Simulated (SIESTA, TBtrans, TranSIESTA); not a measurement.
# Current through a silicon chain with one stretched bond at 0.2 V, from the zero-bias transmission

## What is wanted

The current is needed at a bias of 0.2 V through a single-atom silicon chain in which one bond has been drawn out by 0.5 Å. The cheap route takes the transmission computed once at zero bias and integrates it over the bias window. The costly route solves the density and potential again at every bias. The group needs to know whether the cheap route is good enough for this junction.

Bulk silicon is a semiconductor, but the straight chain used here has bands that cross the Fermi level, so it can serve as its own metallic lead. The junction is a model structure, built from typical bond lengths and not relaxed.

## The model

For coherent, elastic transport the Landauer formula gives

I = (2e/h) ∫ T(E, V) [f_L(E) − f_R(E)] dE

where T is the transmission per spin, summed over channels, and f_L and f_R are the Fermi functions of the leads. Three approximations follow.

1. The bias is split evenly, so the chemical potentials are E_F + eV/2 and E_F − eV/2.
2. The transmission is held rigid: T(E, V) is replaced by T(E, 0). This is the step under test.
3. The difference of Fermi functions is replaced by a box of height one and width eV.

With G₀ = 2e²/h and T̄ the mean of T(E, 0) over the window, the current becomes

I_rigid = G₀ T̄ V

Expanding T about the Fermi level, with energies in eV, gives

I_rigid ≈ G₀ [T(E_F) V + T″ V³/24]

The slope of T drops out because the window is symmetric, and the first departure from Ohm's law comes from the curvature. The box is a mild approximation for the same reason. The area under f_L − f_R is eV at any temperature and its shape is symmetric about E_F, so thermal smearing also acts only through the curvature and higher even terms. The 300 K in the table below is a temperature chosen for the calculation, not a result of it, although its origin is listed as computed.

| quantity | symbol | value | unit | origin |
| --- | --- | --- | --- | --- |
| bias | V | 0.2 | V | chosen condition |
| electronic temperature of the leads | Θ | 300 | K | computed [1] |
| zero-bias transmission at -0.100 eV from the Fermi level | T_0 | 2.063 | – | computed [1] |
| zero-bias transmission at -0.050 eV from the Fermi level | T_1 | 2.079 | – | computed [1] |
| zero-bias transmission at +0.000 eV from the Fermi level | T_2 | 2.092 | – | computed [1] |
| zero-bias transmission at +0.050 eV from the Fermi level | T_3 | 2.102 | – | computed [1] |
| zero-bias transmission at +0.100 eV from the Fermi level | T_4 | 2.110 | – | computed [1] |
| level of the transmission function | level | PBE, DZP atomic-orbital basis | – | computed [1] |

[1] Computed: TBtrans 5.4.2, PBE, numerical atomic orbitals (DZP), PseudoDojo norm-conserving files converted to PSML; open system by non-equilibrium Green functions.

Constants: G_0 = 7.7481×10⁻⁵ S.

A rigid curve would fail early if a band edge of either lead entered the window. Measured from each lead's own chemical potential, the window covers −eV to 0 on one side and 0 to eV on the other.

open channels per spin of a lead; under bias the window reaches from −eV to 0 in the lead with the higher level and from 0 to eV in the other (computed: TBtrans 5.4.2, PBE, numerical atomic orbitals (DZP), PseudoDojo norm-conserving files converted to PSML; open system by non-equilibrium Green functions):

| E − μ of the lead (eV) | channels |
| --- | --- |
| −0.200 | 3.00 |
| −0.100 | 3.00 |
| 0 | 3.00 |
| 0.100 | 3.00 |
| 0.200 | 3.00 |

The count is three at every listed energy, with no sign of a channel opening or closing.

## The working

**Linear response.** Only the transmission at the Fermi level, T₂, is used:

I_lin = G₀ T₂ V = (7.7481×10⁻⁵ S) × 2.092 × (0.2000 V) × (10⁶ µA/A) = 32.4 µA

Siemens times volts gives amperes.

**Mean transmission.** Simpson's rule on five points, spaced by a quarter of the window, gives

T̄ = (T₀ + 4T₁ + 2T₂ + 4T₃ + T₄)/12

T̄ = (2.063 + 4 × 2.079 + 2 × 2.092 + 4 × 2.102 + 2.110)/12 = 2.090

The mean lies 0.002 below the central value, as a slight downward curvature requires.

**Rigid-transmission current.**

I_rigid = G₀ T̄ V = (7.7481×10⁻⁵ S) × 2.090 × (0.2000 V) × (10⁶ µA/A) = 32.4 µA

**Non-linearity.**

I_rigid/I_lin = T̄/T₂ = 2.090/2.092 = 0.999

The curvature takes off one part in a thousand, too little to show in a current given to three figures.

**Power.**

P = I_rigid V = (32.4 µA) × (0.2000 V) = 6.48 µW

In an elastic model this heat is released in the leads, not at the stretched bond.

| step | symbol | value | unit |
| --- | --- | --- | --- |
| linear-response current | I_lin | 32.4 | µA |
| mean transmission in the window | T̄ | 2.090 | – |
| current from the rigid transmission | I_rigid | 32.4 | µA |
| non-linearity | I_rigid/I_lin | 0.999 | – |
| power dissipated in the leads | P | 6.48 | µW |

## The answer and its doubt

| quantity | model | reference value | unit | model less reference |
| --- | --- | --- | --- | --- |
| current, rigid transmission | 32.4 | 32.3 (a) | µA | +0.10 (+0.3 %) |
| current, linear response | 32.4 | 32.3 (a) | µA | +0.10 (+0.3 %) |
| five-point rule against the fine integral of the same rigid transmission with Fermi functions | 32.4 | 32.4 (a) | µA | 0 (+0.0 %) |

(a) Full calculation, as in [1].

The rigid transmission gives 32.4 µA, against 32.3 µA with the potential solved under bias. The printed miss of 0.3 % is a difference of two rounded currents, so it gives only the rough size of the excess, a few tenths of a per cent at most. For this junction at this bias the cheap route is good enough. Linear response has the same printed miss but is slightly worse: the ratio of 0.999 puts it one part in a thousand above the rigid current, and so further from the reference. That loss is too small to matter here. The last row of the comparison shows that the five-point rule and the box make no difference at the printed accuracy.

The small excess can be traced in the transmission itself.

transmission in the bias window at zero bias and in the run under bias (belongs to the reference; energies from the mean of the two chemical potentials) (computed: TBtrans 5.4.2, PBE, numerical atomic orbitals (DZP), PseudoDojo norm-conserving files converted to PSML; open system by non-equilibrium Green functions):

| E (eV) | T, zero bias | T, under bias |
| --- | --- | --- |
| −0.100 | 2.06 | 2.06 |
| −0.0500 | 2.08 | 2.07 |
| 0 | 2.09 | 2.08 |
| 0.0500 | 2.10 | 2.10 |
| 0.100 | 2.11 | 2.10 |

Under bias the transmission is lower by 0.01 at three of the five energies and unchanged, as printed, at the other two. Averaged over the window, that is a fall of a few tenths of a per cent, which agrees with the excess of the rigid current in sign and, within the rounding, in size. The agreement therefore comes from a transmission that hardly moves, not from rises and falls that cancel.

Symmetry helps to keep the change small. The chain is alike on both sides of the stretched bond, so reversing the bias gives the mirror image of the same junction, and coherent transmission is equal in both directions. T(E, V) is then even in V, and its first change is of order V². The same argument forbids rectification here. The rigid model gives I(−V) = −I(V) for any junction, and would wrongly do so for a lopsided one.

Apart from rounding, the excess of the rigid current over the reference measures only the neglect of the bias in the transmission. Both currents rest on the same PBE functional, DZP atomic-orbital basis, geometry and chain leads, so an error in any of these is largely shared. It is not an error bar for a real contact.

## What would do better

The first improvement is to relax the atoms around the stretched bond, since the current follows the transmission in direct proportion: a tenth less transmission means a tenth less current. Next come bulk electrodes, because monatomic chains have narrow bands and screen poorly. Coupling to vibrations should then be added, as 0.2 eV is enough to excite typical atomic vibrations, whose quanta are roughly a few hundredths of an electronvolt. A measured current–voltage curve at known elongation would test all of these together.

## Where the formula holds

- **Bias:** eV must stay small against the energies over which the transmission and the lead bands change. Beyond that, resonances shift with the local potential and band edges enter the window, and the self-consistent calculation takes over.
- **Temperature:** the box needs k_BΘ well below eV, or a transmission nearly straight across the thermally widened window. At 300 K, k_BΘ is about an eighth of eV here. Where neither condition holds, the Fermi functions must be kept in the integral.
- **Length:** the chain must be shorter than the distance over which electrons lose phase or energy. In longer wires inelastic scattering adds resistance that grows with length.
- **Coupling:** the stretched bond must still conduct well. Drawn out further, it becomes a tunnel gap whose barrier changes with bias. If two weak bonds enclose a segment, charging of that segment can govern the current.

Wall times in the study that this comes from, which may hold more runs than are used here (PBE, Si, k-mesh 1×1×2, basis DZP, transverse mesh 1×1), all on 2 MPI ranks of Arm Neoverse V1, shared host:

| program | run | atoms | runs | wall time |
| --- | --- | --- | --- | --- |
| SIESTA | SCF | 4 | 2 | 4.6 to 4.7 s each |
| TranSIESTA | SCF | 12 | 9 | 13 to 29 s each |
| TBtrans | transmission | 12 | 2 | 1.9 to 2 s each |

Each time is that of one step. Some steps read the files of earlier runs, which need not all be listed here.
